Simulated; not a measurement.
## Simulated STM of Ni(110)-(1x3)-Cu surface alloy

Wanted: filled- and empty-state images of Ni(110)-(1x3)-Cu surface alloy.

Main program and level: unnamed code; plane-wave DFT, PBE, built-in PAW, in the first sound run; inputs show where later runs differ.

## (1) The structure

The cell holds 15 atoms: 14 Ni and 1 Cu. Its edges and angles: a = 10.560 Å, b = 2.489 Å, c = 22.406 Å, α = 90.0°, β = 90.0°, γ = 90.0°. Vacuum lies along c.

## (2) Relaxation

The structure is relaxed first, because levels and dipoles at a surface follow the positions of the outer atoms.

Contents of input.yaml:

```yaml
crystal:
  lattice:
    - [10.56, 0.0, 0.0]
    - [0.0, 2.4890158698, 0.0]
    - [0.0, 0.0, 22.4060317396]
  atoms:
    - { symbol: Ni, position: [0.0, 0.0, 0.3793621333], spin: 0.7 }
    - { symbol: Ni, position: [0.33333333, 0.0, 0.3793621333], spin: 0.7 }
    - { symbol: Ni, position: [0.66666667, 0.0, 0.3793621333], spin: 0.7 }
    - { symbol: Ni, position: [0.16666667, 0.5, 0.4349055669], spin: 0.7 }
    - { symbol: Ni, position: [0.5, 0.5, 0.4349055669], spin: 0.7 }
    - { symbol: Ni, position: [0.83333333, 0.5, 0.4349055669], spin: 0.7 }
    - { symbol: Ni, position: [0.0, 0.0, 0.4904490004], spin: 0.7 }
    - { symbol: Ni, position: [0.33333333, 0.0, 0.4904490004], spin: 0.7 }
    - { symbol: Ni, position: [0.66666667, 0.0, 0.4904490004], spin: 0.7 }
    - { symbol: Ni, position: [0.16666667, 0.5, 0.545992434], spin: 0.7 }
    - { symbol: Ni, position: [0.5, 0.5, 0.545992434], spin: 0.7 }
    - { symbol: Ni, position: [0.83333333, 0.5, 0.545992434], spin: 0.7 }
    - { symbol: Ni, position: [0.0, 0.0, 0.6015358675], spin: 0.7 }
    - { symbol: Ni, position: [0.33333333, 0.0, 0.6015358675], spin: 0.7 }
    - { symbol: Cu, position: [0.66666667, 0.0, 0.6206378667] }
magnetization:
  spin_polarized: true
kpoints:
  mp_grid: { grid: [3, 11, 1] }
hamiltonian:
  xc: pbe
scf:
  occupations: { method: fermi_dirac, width: 0.1 }
  convergence: { dr2_threshold: 1.0e-08 }
efield:
  axis: 3
  dipole_correction: true
  ramp_position: 0.97
  ramp_width: 0.06
relax:
  f_tol: 0.015
  max_steps: 90
  constraints: [{ sites: [0, 1, 2, 3, 4, 5] }]
output:
  write_potential: true
  write_density: true
  volumetric_format: npy
```

Started as:

```console
> dft run input.yaml --threads 8 --pin off --max-ram 12288MiB --backend cpu --events-out ev --progress --plain --runs-dir out
```

The runs that follow: band densities for the images; another functional: hamiltonian.xc = "lda"; another functional; varying the input. Settings of the main run: cutoff 420 eV, 6×24×1 k-mesh, Fermi-Dirac occupations, smearing width 0.05 eV, collinear spin, surface Ni(110)-(1x3)-Cu surface alloy, biases (-0.3, -1, -2, 0.3, 1, 2) V, heights (2.5, 4) Å, PAW set soft 2, starting moments on Ni, summing to 9.8 μB.

Before running: what should come out for the filled states, sample bias -0.3 V, setpoint the mean density at 2.5 Å; and filled states, sample bias -1 V, setpoint the mean density at 4 Å?

The bright spots lie over Ni or, by bias and height, over Cu in the filled states and over Ni or, by bias and height, over Cu in the empty states, with corrugations from 0.13 to 0.39 Å. Between 3 and 5 Å the density falls as exp(−2κz) with κ from 0.93 to 1.22 Å⁻¹, so the current drops by a factor of 6.5 to 12 per ångström. A spin-polarised tip changes the corrugation; over all biases run the largest change is from 0.39 to 0.34 Å.

| Quantity | Value |
| --- | --- |
| work function | 4.57 eV |
| filled states, sample bias -0.3 V, setpoint the mean density at 2.5 Å | corrugation 0.39 Å, highest over Ni |
| filled states, sample bias -0.3 V, setpoint the mean density at 4 Å | corrugation 0.16 Å, highest over Ni |
| filled states, sample bias -1 V, setpoint the mean density at 2.5 Å | corrugation 0.36 Å, highest over Cu |
| filled states, sample bias -1 V, setpoint the mean density at 4 Å | corrugation 0.13 Å, highest over Cu |
| filled states, sample bias -2 V, setpoint the mean density at 2.5 Å | corrugation 0.34 Å, highest over Cu |
| filled states, sample bias -2 V, setpoint the mean density at 4 Å | corrugation 0.15 Å, highest over Cu |
| empty states, sample bias +0.3 V, setpoint the mean density at 2.5 Å | corrugation 0.39 Å, highest over Ni |
| empty states, sample bias +0.3 V, setpoint the mean density at 4 Å | corrugation 0.15 Å, highest over Ni |
| empty states, sample bias +1 V, setpoint the mean density at 2.5 Å | corrugation 0.33 Å, highest over Ni |
| empty states, sample bias +1 V, setpoint the mean density at 4 Å | corrugation 0.13 Å, highest over Ni |
| empty states, sample bias +2 V, setpoint the mean density at 2.5 Å | corrugation 0.38 Å, highest over Cu |
| empty states, sample bias +2 V, setpoint the mean density at 4 Å | corrugation 0.17 Å, highest over Cu |

The Tersoff-Hamann model takes an s-wave tip and leaves out forces between tip and sample. Images nearer than 3 Å are at the edge of what it can describe. The in-plane cell was held at the value typed in, not relaxed. The magnetic order is the one reached from the typed start; other orders were not compared.

Wall times in the study that this comes from, which may hold more runs than are used here (CuNi14, 15 atoms, cutoff 420 eV), all on 8 threads of Arm Neoverse V2, shared host:

| run | level | k-mesh | wall time |
| --- | --- | --- | --- |
| relaxation of atoms | PBE, spin-polarised | 3×11×1 | 8.3 min |
| SCF and DOS | PBE, spin-polarised | 6×24×1 | 9.5 min |
| SCF | LDA, spin-polarised | 6×24×1 | 11 min |
| SCF (altered settings) | PBE, spin-polarised | 2×6×1 | 71 s |

[Logs are printed without paths, hosts, clocks, repeated set-up lines and the standing remarks that a program may print on its own settings, such as how far it seeks lower states.]

[Hosts, paths, dates, database ids (printed as entryN), source tags and the programs' standing remarks are cut or masked in the printed files.]
